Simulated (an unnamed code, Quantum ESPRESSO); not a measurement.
# From contact to tunnelling: hexagonal BN layers between Cu(111) leads, part 3 of 5

Aim: how the conductance falls as the barrier grows, for hexagonal BN layers between Cu(111) leads.

Quantum ESPRESSO 7.5; plane-wave DFT, PBE, GBRV ultrasoft pseudopotentials; cross-check by the unnamed code with PAW datasets.

So far. Step 2 (SCF with pw.x, 1 layer): The run needed 26 iterations to bring the estimated error under 1e-07 Ry; the largest force on any atom, held or free, is 0.23 eV/Å.

### 4. The same in the unnamed code, 1 layer

A second code with its own PAW datasets, on the same atoms.

Level of this step: plane-wave DFT, PBE, unnamed-code PAW (unnamed code).

File input.yaml:

```yaml
crystal:
  lattice:
    - [2.5738686835, 0.0, 0.0]
    - [1.2869343418, 2.2290356659, 0.0]
    - [0.0, 0.0, 31.6186597582]
  atoms:
    - { symbol: Cu, position: [0.0, 0.0, 0.0] }
    - { symbol: Cu, position: [0.333333333, 0.333333333, 0.0664656565] }
    - { symbol: Cu, position: [0.666666667, 0.666666667, 0.1329313131] }
    - { symbol: Cu, position: [0.0, 0.0, 0.1993969696] }
    - { symbol: Cu, position: [0.333333333, 0.333333333, 0.2658626262] }
    - { symbol: Cu, position: [0.666666667, 0.666666667, 0.3323282827] }
    - { symbol: B, position: [0.666666667, 0.666666667, 0.4335343435] }
    - { symbol: "N", position: [0.0, 0.0, 0.4335343435] }
    - { symbol: Cu, position: [0.666666667, 0.666666667, 0.5347404042] }
    - { symbol: Cu, position: [0.0, 0.0, 0.6012060607] }
    - { symbol: Cu, position: [0.333333333, 0.333333333, 0.6676717173] }
    - { symbol: Cu, position: [0.666666667, 0.666666667, 0.7341373738] }
    - { symbol: Cu, position: [0.0, 0.0, 0.8006030304] }
    - { symbol: Cu, position: [0.333333333, 0.333333333, 0.8670686869] }
    - { symbol: Cu, position: [0.666666667, 0.666666667, 0.9335343435] }
kpoints:
  mp_grid: { grid: [11, 11, 1] }
hamiltonian:
  xc: pbe
scf:
  occupations: { method: fermi_dirac, width: 0.1 }
  convergence: { dr2_threshold: 1.0e-08 }
output:
  transmission: { leads: [[0, 3]], e_range: [-0.4, 0.4], de: 0.4, kmesh: [8, 8] }
  write_potential: true
  write_density: true
  volumetric_format: npy
  elf: true
```

The run is started by

```
dft run input.yaml --threads 4 --pin off --max-ram 8192MiB --backend cpu --events-out ev --progress --plain --runs-dir out
```

Numbers of over 12 decimals in the logs are rounded to 6 here.

The program printed:

```text
Engine: dft, aarch64-unknown-linux-gnu
Pseudopotentials: kind: paw
Pseudopotential: Cu, paw, valence charge 19, recommended cutoff 420 eV (normal), Cu.paw
Pseudopotential: B, paw, valence charge 3, recommended cutoff 420 eV (normal), B.paw
Pseudopotential: N, paw, valence charge 5, recommended cutoff 420 eV (normal), N.paw
Functional definition: PBE
  parameter kappa = 0.804
  parameter beta = 0.066725
  exchange = pbe_x(kappa = kappa, mu = beta*pi^2/3)
  correlation = pbe_c(beta = beta)
Crystal: 15 atoms, lattice volume = 181.404 Å³
Basis set: ecut = 420 eV, 3639 PW (Γ)
Bands: 153, of which v1, the nominal top of the filled ones, is band 128 counted from 1 (127 counted from 0)
Symmetry: 6 space group operations
Space group: P3m1 (ITA 156), of the structure as read, at distance tolerance 5.7e-5 Å
k-points: 16 of 121 (time reversal used)
Non-local potential: Cu, projectors of the file, l = 0: 3, l = 1: 2, l = 2: 3, l = 3: 1
Non-local potential: B, projectors of the file, l = 0: 2, l = 1: 2, l = 2: 1
Non-local potential: N, projectors of the file, l = 0: 2, l = 1: 2, l = 2: 1
PAW form: soft (Blöchl's): semilocal exchange-correlation on the pseudo side does not see the compensation charge
PAW one-centre angular grid: Cu, 590 points (default); XC on 64 Gauss nodes
PAW one-centre angular grid: B, 110 points (default); XC on 64 Gauss nodes
PAW one-centre angular grid: N, 110 points (default); XC on 64 Gauss nodes
Initial density: superposition of atomic densities (neutral atoms: chi_scale 0, normalization atom), corrected by the library's trained network
Initial wavefunctions: pseudopotential atomic-orbital guess
Functional: x = pbe(κ = 0.804, μ = 0.219515), c = pbe(β = 0.066725)
SCF iter   1: F=—  HF=-86668.721084 eV  |F-HF|=—  |Δ(HF+E_count)|=         —  Δρ=3.80e-3  dr2=2.81e-1  ethr=1.77e-3  ⟨swp⟩=4.9  Hψ=7523  notcnv=0  defer=139
preconditioner: auto → LDOS  [metal: Δε(μ)=0.058 eV  Ē_g=9.954 eV  σ=0.100 eV  W_gap=0.14  n_scr=70 (ndim 8)  ℏωp=33.9 eV  f_vac=0.048  D(μ)=3.81/eV (n_scr^D=18)  β→1.0]
SCF iter   2: F=—  HF=-86668.716962 eV  |F-HF|=—  |Δ(HF+E_count)|=   4.12e-3  Δρ=3.42e-3  dr2=1.63e-2  ethr=1.10e-4  ⟨swp⟩=1.2  Hψ=2823  notcnv=0  defer=153
SCF iter   3: F=—  HF=-86668.716328 eV  |F-HF|=—  |Δ(HF+E_count)|=   6.34e-4  Δρ=3.35e-3  dr2=1.42e-2  ethr=6.38e-6  ⟨swp⟩=2.0  Hψ=4109  notcnv=0  defer=153
SCF iter   4: F=—  HF=-86668.714203 eV  |F-HF|=—  |Δ(HF+E_count)|=   2.13e-3  Δρ=8.07e-4  dr2=1.23e-3  ethr=5.59e-6  ⟨swp⟩=2.0  Hψ=2977  notcnv=0  defer=153
SCF iter   5: F=—  HF=-86668.714037 eV  |F-HF|=—  |Δ(HF+E_count)|=   1.66e-4  Δρ=2.41e-4  dr2=1.22e-4  ethr=4.82e-7  ⟨swp⟩=2.0  Hψ=2892  notcnv=0  defer=153
SCF iter   6: F=—  HF=-86668.714040 eV  |F-HF|=—  |Δ(HF+E_count)|=   3.36e-6  Δρ=1.05e-4  dr2=1.21e-5  ethr=4.78e-8  ⟨swp⟩=2.1  Hψ=3594  notcnv=0  defer=153
SCF iter   7: F=—  HF=-86668.714088 eV  |F-HF|=—  |Δ(HF+E_count)|=   4.71e-5  Δρ=2.18e-5  dr2=5.43e-7  ethr=4.74e-9  ⟨swp⟩=2.0  Hψ=4135  notcnv=0  defer=153
SCF iter   8: F=—  HF=-86668.714088 eV  |F-HF|=—  |Δ(HF+E_count)|=   3.62e-7  Δρ=1.25e-5  dr2=2.16e-7  ethr=2.13e-10  ⟨swp⟩=2.1  Hψ=3637  notcnv=0  defer=153
SCF iter   9: F=—  HF=-86668.714088 eV  |F-HF|=—  |Δ(HF+E_count)|=   3.60e-8  Δρ=5.30e-6  dr2=5.15e-8  ethr=8.46e-11  ⟨swp⟩=2.0  Hψ=3419  notcnv=0  defer=153
SCF iter  10: F=—  HF=-86668.714088 eV  |F-HF|=—  |Δ(HF+E_count)|=   1.53e-8  Δρ=1.85e-6  dr2=1.03e-8  ethr=2.02e-11  ⟨swp⟩=2.0  Hψ=3472  notcnv=0  defer=153
SCF iter  11: F=-86668.714088 eV  HF=-86668.714088 eV  |F-HF|=8.80e-9  |Δ(HF+E_count)|=   5.38e-9  Δρ=2.49e-6  dr2=8.62e-9  ethr=3.92e-12  ⟨swp⟩=8.1  Hψ=7982  notcnv=0
SCF 1 converged in 11 iterations: F = -86668.714088 eV  dr2 = 8.62e-9
  greatest PAW one-centre occupation: 1.000 electrons in one spin orbital (limit 2), on the Cu atom at site 8 (counted from 0), in its partial waves of l = 0
transmission: 40 of 400 steps passed
transmission: 80 of 400 steps passed
[...]
transmission: 400 of 400 steps passed
SCF converged after 11 iterations
Free energy (F): -86668.714088 eV
Harris-Foulkes:  -86668.714088 eV  (|F-HF|=8.80e-9)
Internal energy: -86668.591267 eV  (E = F + TS)
E sigma→0 (E₀):  -86668.652678 eV
Entropy (-TS):   -0.122821 eV (-8.188 meV/atom)
Fermi energy:    14.689021 eV
--- Per-component energies (eV) ---
  E_band       = -5125.677265
  E_kinetic    = 4074.367399
  E_local      = -112831.803347  (includes V_loc(G=0)·N_el)
  E_nonlocal   = 5131.980235
  E_hartree    = 53009.815448
  E_xc         = -1251.386903
  E_vxc        = -1609.977709  (∫ρ·V_xc dr)
  E_paw        = -21831.017770  (= ΣΔE_a)
  E_vpaw       = -5909.871543  (= ΣTr[D̂ρ^β])
  E_aug_tail   = 0.003229  (compensation charges beyond the density's cutoff)
  E_ewald      = -12970.549558
  E_smearing   = -0.122821  (= −TS)
  E_closure    = -0.000000  (closes the sum)
  Σ components = -86668.714088   (vs F -86668.714088, Δ=0.00e0)
--- Band table (eV; the first three rows and the last of 16) ---
  k-point 0: bands = [... 124 lower, 12.9451, 12.9451, 13.0185, 13.0185, 13.0772, 13.0772, 13.0827, 13.0827, ... 21 higher]
  k-point 1: bands = [... 124 lower, 12.8599, 12.9500, 13.0241, 13.0519, 13.0809, 13.0874, 13.2970, 13.5772, ... 21 higher]
  k-point 2: bands = [... 124 lower, 12.9779, 13.0360, 13.0902, 13.0996, 13.1734, 13.5136, 13.9707, 14.4442, ... 21 higher]
  k-point 15: bands = [... 124 lower, 17.0726, 17.0871, 17.1693, 17.2964, 17.4649, 17.6854, 17.9247, 18.2070, ... 21 higher]
--- Transmission ---
  basis      : 55 plane waves across, 40 finite elements along
  points     : 10, standing for a mesh of 8 x 8
  energies   : 3 from -0.400000 to 0.400000 eV about the Fermi level, 0.400000 eV apart; the leads are filled to 0.000000 eV, and channels, transmission and decay are at 0.000000 eV
  crystal 0  : Cu3, at the sites [0, 3], period 6.3047 Å, over 27.32 Å; its Hamiltonian steps by up to 25.4 meV: too much for a lead, lay more layers or, if its atoms are ordered, name the step of that order
    offset         : up to 0.0000 Å between an atom of the period and one for which it stands
    channels       : 8.906250e-1 a spin
    conductance    : none, the energies end too early or step too widely for 300 K: set another output.transmission.e_range or a lower de, or, where they end at an eighth of basis.ecutwfc, a higher one
    slowest decay  : 0.1785 /Å at (0.0000, 0.0000)
  junction   : crystal 0 to crystal 0, -1.75 to 23.57 Å
    transmission   : 4.036181e-2 a spin
    conductance    : none, the energies end too early or step too widely for 300 K: set another output.transmission.e_range or a lower de, or, where they end at an eighth of basis.ecutwfc, a higher one
```

Wall time 39 s (4 threads of Arm Neoverse N1, shared host); peak memory 0.97 GiB.

Read from the output:

```
free energy                                  : -86668.7141 eV
energy at zero smearing                      : -86668.6527 eV
smearing term TS                             : 0.1228 eV
Fermi energy                                 : 14.69 eV
symmetry operations                          : 6
transmission at the Fermi level, one spin    : 0.04036
lead channels at the Fermi level, one spin   : 0.8906
step of the lead's Hamiltonian over a period : 25.4 meV
```

Per spin; mean over the k mesh across the current. Transmission, zone mean against energy, zero at the Fermi level:

```
energy (eV)  transmission, zone mean
     -0.400                   0.0344
      0.000                   0.0404
      0.400                   0.0412
```

Per spin; mean over the k mesh across the current. The open channels, zone mean by energy, zero at the Fermi level:

```
energy (eV)  open channels, zone mean
     -0.400                     0.797
      0.000                     0.891
      0.400                     0.891
```

Electrostatic potential energy in the ca plane at fractional y = 0.667, with atoms of Cu and B within 0.2 Å of it. With pseudopotentials it is smooth inside the atoms' cores, unlike the true potential.

Ten even steps from '0' (-40 eV) to '9' (18 eV), each cell a mean:
```
23699988999989996325899997558999984247998899
00389999999999983002799984016999961015999999
00279999999999982001799983005899950004899999
01489999999999984103899985126999962016999999
44799888999888997446999998668999985458998889
88999767898767999889999999889999999889987679
99999756898657999999999999789999999999986578
78999767898767999878999998889999998789987679
```
Columns run along c (16.0 Å, from fractional 0.13 to 0.64 of the cell; values clipped at the 3rd and 97th percentile), rows up along a (2.6 Å). Atoms in or near the plane, at fractional coordinates: Cu at (0.13, 0.67), Cu at (0.33, 0.67), B at (0.43, 0.67), Cu at (0.53, 0.67).

ELF in the ca plane at fractional y = 0.667, with atoms of Cu and B within 0.2 Å of it. It is the smooth field of the valence electrons, not physical close to the nuclei.

Ten even steps from '0' (0.01) to '9' (0.85), each cell a mean:
```
32222211222112222232110147776300112321222122
76222222222222222673110133223300124752222222
98322332222233223894110131002200125962233222
55222222222222222552110134334300123642222222
22122111222111222222110147886300112221221112
22222121122121122222210147886300122222211212
22221122121221122222210147776300122222212212
11222121222121122122210147886300122112211212
```
Columns run along c (16.0 Å, from fractional 0.13 to 0.64 of the cell), rows up along a (2.6 Å). Atoms in or near the plane, at fractional coordinates: Cu at (0.13, 0.67), Cu at (0.33, 0.67), B at (0.43, 0.67), Cu at (0.53, 0.67).

The unnamed code finds T = 0.0404 against pwcond's 0.0403.

### 5. Self-consistent run, 2 layers

Level of this step: plane-wave DFT, PBE, GBRV ultrasoft pseudopotentials (Quantum ESPRESSO 7.5).

System of this step: 2 layers of hexagonal BN between Cu(111) leads, 3.2 Å off each face. The cell holds 16 atoms: 12 Cu, 2 B and 2 N. Its edges and angles: a = 2.574 Å, b = 2.574 Å, c = 32.847 Å, α = 90.0°, β = 90.0°, γ = 60.0°. It derives from BN. Regions: left lead, 6 atoms (6 Cu); channel, 4 atoms (2 B and 2 N); right lead, 6 atoms (6 Cu). The structure is stacked along c, and the current runs across the ab planes.

File j1.scf.in:

```
&control
  prefix = 'j1.scf'
  outdir = './out'
  pseudo_dir = './pseudo'
  calculation = 'scf'
  tprnfor = .true.
/
&system
  ibrav = 0
  nat = 16
  ntyp = 3
  ecutwfc = 40
  ecutrho = 200
  occupations = 'smearing'
  smearing = 'mv'
  degauss = 0.01
/
&electrons
  conv_thr = 1e-07
  mixing_beta = 0.25
  electron_maxstep = 120
  mixing_mode = 'local-TF'
/
ATOMIC_SPECIES
  Cu  63.5460  cu_pbe_v1.2.uspp.F.UPF
  B   10.8100  b_pbe_v1.4.uspp.F.UPF
  N   14.0070  n_pbe_v1.2.uspp.F.UPF
CELL_PARAMETERS angstrom
  2.57386868351903 0.00000000000000 0.00000000000000
  1.28693434175952 2.22903566593269 0.00000000000000
  0.00000000000000 0.00000000000000 32.84710477835262
ATOMIC_POSITIONS crystal
  Cu  0.000000000000 0.000000000000 0.000000000000
  Cu  0.333333333000 0.333333333000 0.063979915248
  Cu  0.666666667000 0.666666667000 0.127959830495
  Cu  0.000000000000 0.000000000000 0.191939745743
  Cu  0.333333333000 0.333333333000 0.255919660991
  Cu  0.666666667000 0.666666667000 0.319899576238
  B   0.666666667000 0.666666667000 0.417320643379
  N   0.000000000000 0.000000000000 0.417320643379
  B   0.000000000000 0.000000000000 0.518699441373
  N   0.666666667000 0.666666667000 0.518699441373
  Cu  0.000000000000 0.000000000000 0.616120508514
  Cu  0.333333333000 0.333333333000 0.680100423762
  Cu  0.666666667000 0.666666667000 0.744080339009
  Cu  0.000000000000 0.000000000000 0.808060254257
  Cu  0.333333333000 0.333333333000 0.872040169505
  Cu  0.666666667000 0.666666667000 0.936020084752
K_POINTS automatic
  11 11 1 0 0 0
```

The run is started by

```
OMP_NUM_THREADS=1 mpirun -n 4 pw.x -nk 4 -in j1.scf.in > j1.scf.out
```

The program printed:

```text
[banner, memory and clock lines left out]
Program PWSCF v.7.5 starts
[...]
Message from routine setup:
[...]
number of electrons       =       244.00
     number of Kohn-Sham states=          146
     kinetic-energy cutoff     =      40.0000  Ry
     charge density cutoff     =     200.0000  Ry
[...]
number of k points=    16  Marzari-Vanderbilt smearing, width (Ry)=  0.0100
[...]
Dense  grid:    60363 G-vectors     FFT dimensions: (  24,  24, 288)
[...]
Starting wfcs are  172 randomized atomic wfcs
[...]
estimated scf accuracy    <   14627.89678038 Ry
[...]
estimated scf accuracy    <   10622.41040011 Ry
[...]
estimated scf accuracy    <     869.95549486 Ry
[...]
estimated scf accuracy    <     829.27226075 Ry
[...]
estimated scf accuracy    <     649.70109911 Ry
[...]
estimated scf accuracy    <     299.07275504 Ry
[...]
estimated scf accuracy    <     426.35035232 Ry
[...]
estimated scf accuracy    <      53.70840840 Ry
[...]
estimated scf accuracy    <      82.65264226 Ry
[...]
estimated scf accuracy    <     138.88404728 Ry
[...]
estimated scf accuracy    <       8.58071490 Ry
[...]
estimated scf accuracy    <       4.90140012 Ry
[...]
estimated scf accuracy    <       1.55052613 Ry
[...]
estimated scf accuracy    <       3.43849179 Ry
[...]
estimated scf accuracy    <       0.63166447 Ry
[...]
estimated scf accuracy    <       0.27959793 Ry
[...]
estimated scf accuracy    <       0.14374952 Ry
[...]
estimated scf accuracy    <       0.05566718 Ry
[...]
estimated scf accuracy    <       0.05547369 Ry
[...]
estimated scf accuracy    <       0.01625286 Ry
[...]
estimated scf accuracy    <       0.00532809 Ry
[...]
estimated scf accuracy    <       0.00255648 Ry
[...]
estimated scf accuracy    <       0.00068207 Ry
[...]
estimated scf accuracy    <       0.00022849 Ry
[...]
estimated scf accuracy    <       0.00001094 Ry
[...]
estimated scf accuracy    <       0.00000381 Ry
[...]
estimated scf accuracy    <       0.00000124 Ry
[...]
estimated scf accuracy    <       0.00000038 Ry
[...]
estimated scf accuracy    <       0.00000013 Ry
[...]
the Fermi energy is    13.2016 ev
!    total energy              =   -4898.74768408 Ry
     estimated scf accuracy    <       0.00000006 Ry
     smearing contrib. (-TS)   =       0.00080688 Ry
     internal energy E=F+TS    =   -4898.74849097 Ry
[...]
one-electron contribution =  -13652.92867269 Ry
     hartree contribution      =    6952.89493769 Ry
     xc contribution           =    -482.35415437 Ry
     ewald contribution        =    2283.63939840 Ry
     convergence has been achieved in  30 iterations
[...]
Total force =     0.017103     Total SCF correction =     0.002070
[...]
```

Numbers from this step:

* free energy: -66650.8577 eV
* Fermi energy: 13.20 eV

### 6. Transmission with pwcond.x, 2 layers

File j1.cond.in:

```
&inputcond
  outdir = './out'
  prefixt = 'j1.scf'
  tran_file = 'j1.cond.dat'
  bdl = 2.4494897430
  bds = 12.7617640287
  ikind = 1
  ewind = 4.0
  epsproj = 1e-05
  nz1 = 7
  energy0 = 0.4
  denergy = -0.4
/
10
  0.00000000 0.00000000 0.01562500
  0.00000000 0.12500000 0.09375000
  0.00000000 0.25000000 0.09375000
  0.00000000 0.37500000 0.09375000
  0.00000000 0.50000000 0.04687500
  0.12500000 0.25000000 0.09375000
  0.12500000 0.37500000 0.18750000
  0.12500000 0.50000000 0.18750000
  0.25000000 0.50000000 0.09375000
  0.25000000 0.62500000 0.09375000
3
```

The run is started by

```
OMP_NUM_THREADS=1 mpirun -n 4 pwcond.x -in j1.cond.in > j1.cond.out
```

The program printed:

```text
[banner, memory and clock lines left out]
Program PWCOND v.7.5 starts

          URL

     ./out/j1.scf.save/

     IMPORTANT: XC functional enforced from input :
     Exchange-correlation= PBE
                           (   1   4   3   4   0   0   0)
     Any further DFT definition will be discarded
     Please, verify this is what you really want

     Check: negative core charge=   -0.000001
     Reading collected, re-writing distributed wavefunctions

===== INPUT FILE containing all the regions =====

     GEOMETRY:

     lattice parameter (alat)  =       4.8639  a.u.
[...]
---  ie =          3  ik =         10
 Nchannels of the left tip =            0
 Right moving states:
   k1(2pi/a)   k2(2pi/a)   E-Ef (eV)
 Left moving states:
   k1(2pi/a)   k2(2pi/a)   E-Ef (eV)

 to transmit
          E-Ef(ev), T =   -0.4000000   0.0000000
   T_tot     0.40000      0.44304E-02
   T_tot     0.00000      0.38722E-02
   T_tot    -0.40000      0.30070E-02

Note: The following floating-point exceptions are signalling: IEEE_UNDERFLOW_FLAG
Note: The following floating-point exceptions are signalling: IEEE_UNDERFLOW_FLAG
Note: The following floating-point exceptions are signalling: IEEE_UNDERFLOW_FLAG
Note: The following floating-point exceptions are signalling: IEEE_UNDERFLOW_FLAG
```

Numbers from this step:

| Quantity | Value |
| --- | --- |
| transmission at the Fermi level, one spin | 0.001936 |
| conductance | 0.001936 G₀ |

Per spin; mean over the k mesh across the current. The transmission, zone mean by energy, zero at the Fermi level:

```
energy (eV)  transmission, zone mean
     -0.400                  0.00150
      0.000                  0.00194
      0.400                  0.00222
```

T goes from 0.0403 to 0.00194, a factor of 21.

### 7. Cross-check with the unnamed code, 2 layers

Level of this step: plane-wave DFT, PBE, unnamed-code PAW (unnamed code).

input.yaml, the sections that differ from step 4:

```yaml
crystal:
  lattice:
    - [2.5738686835, 0.0, 0.0]
    - [1.2869343418, 2.2290356659, 0.0]
    - [0.0, 0.0, 32.8471047784]
  atoms:
    - { symbol: Cu, position: [0.0, 0.0, 0.0] }
    - { symbol: Cu, position: [0.333333333, 0.333333333, 0.0639799152] }
    - { symbol: Cu, position: [0.666666667, 0.666666667, 0.1279598305] }
    - { symbol: Cu, position: [0.0, 0.0, 0.1919397457] }
    - { symbol: Cu, position: [0.333333333, 0.333333333, 0.255919661] }
    - { symbol: Cu, position: [0.666666667, 0.666666667, 0.3198995762] }
    - { symbol: B, position: [0.666666667, 0.666666667, 0.4173206434] }
    - { symbol: "N", position: [0.0, 0.0, 0.4173206434] }
    - { symbol: B, position: [0.0, 0.0, 0.5186994414] }
    - { symbol: "N", position: [0.666666667, 0.666666667, 0.5186994414] }
    - { symbol: Cu, position: [0.0, 0.0, 0.6161205085] }
    - { symbol: Cu, position: [0.333333333, 0.333333333, 0.6801004238] }
    - { symbol: Cu, position: [0.666666667, 0.666666667, 0.744080339] }
    - { symbol: Cu, position: [0.0, 0.0, 0.8080602543] }
    - { symbol: Cu, position: [0.333333333, 0.333333333, 0.8720401695] }
    - { symbol: Cu, position: [0.666666667, 0.666666667, 0.9360200848] }
# kpoints, hamiltonian, scf, output: as in step 4
```

The run is started by

```
dft run input.yaml --threads 4 --pin off --max-ram 8192MiB --backend cpu --events-out ev --progress --plain --runs-dir out
```

The program printed:

```text
[...]
Crystal: 16 atoms, lattice volume = 188.452 Å³
Basis set: ecut = 420 eV, 3763 PW (Γ)
Bands: 147, of which v1, the nominal top of the filled ones, is band 122 counted from 1 (121 counted from 0)
Symmetry: 12 space group operations
[...]
k-points: 16 of 121
[...]
k-point 15: bands = [... 118 lower, 16.0929, 16.1117, 16.1272, 16.1643, 16.2741, 16.4332, 16.6424, 16.8986, ... 21 higher]
--- Transmission ---
  basis      : 55 plane waves across, 41 finite elements along
  points     : 10, standing for a mesh of 8 x 8
[...]
channels       : 7.968750e-1 a spin
[...]
slowest decay  : 0.0006 /Å at (0.5000, 0.2500)
  junction   : crystal 0 to crystal 0, -0.35 to 26.19 Å
    transmission   : 1.938274e-3 a spin
[...]
[key lines of the parts left out:]
SCF converged after 10 iterations
Free energy (F): -80585.858216 eV
Fermi energy:    13.747734 eV
```

The job ended after 21 s (4 threads; peak memory 0.97 GiB).

Read from the output:

| Quantity | Value |
| --- | --- |
| free energy | -80585.8582 eV |
| energy at zero smearing | -80585.8067 eV |
| smearing term TS | 0.1031 eV |
| Fermi energy | 13.75 eV |
| symmetry operations | 12 |
| transmission at the Fermi level, one spin | 0.001938 |
| lead channels at the Fermi level, one spin | 0.7969 |
| step of the lead's Hamiltonian over a period | 980.5 meV |

Per spin; mean over the k mesh across the current. Transmission, zone mean against energy, zero at the Fermi level:

```
energy (eV)  transmission, zone mean
     -0.400                  0.00151
      0.000                  0.00194
      0.400                  0.00172
```

The unnamed code finds T = 0.00194 against pwcond's 0.00194.

[end of part 3 of 5]

[Logs are printed without paths, hosts, clocks, repeated set-up lines and the standing remarks that a program may print on its own settings, such as how far it seeks lower states.]

[Hosts, paths, dates, database ids (printed as entryN), source tags and the programs' standing remarks are cut or masked in the printed files.]

[Maps of the electrostatic potential energy from the unnamed code leave out the sawtooth potential of an applied field or a dipole correction, so their vacuum need not be flat; planar profiles and work functions include it.]
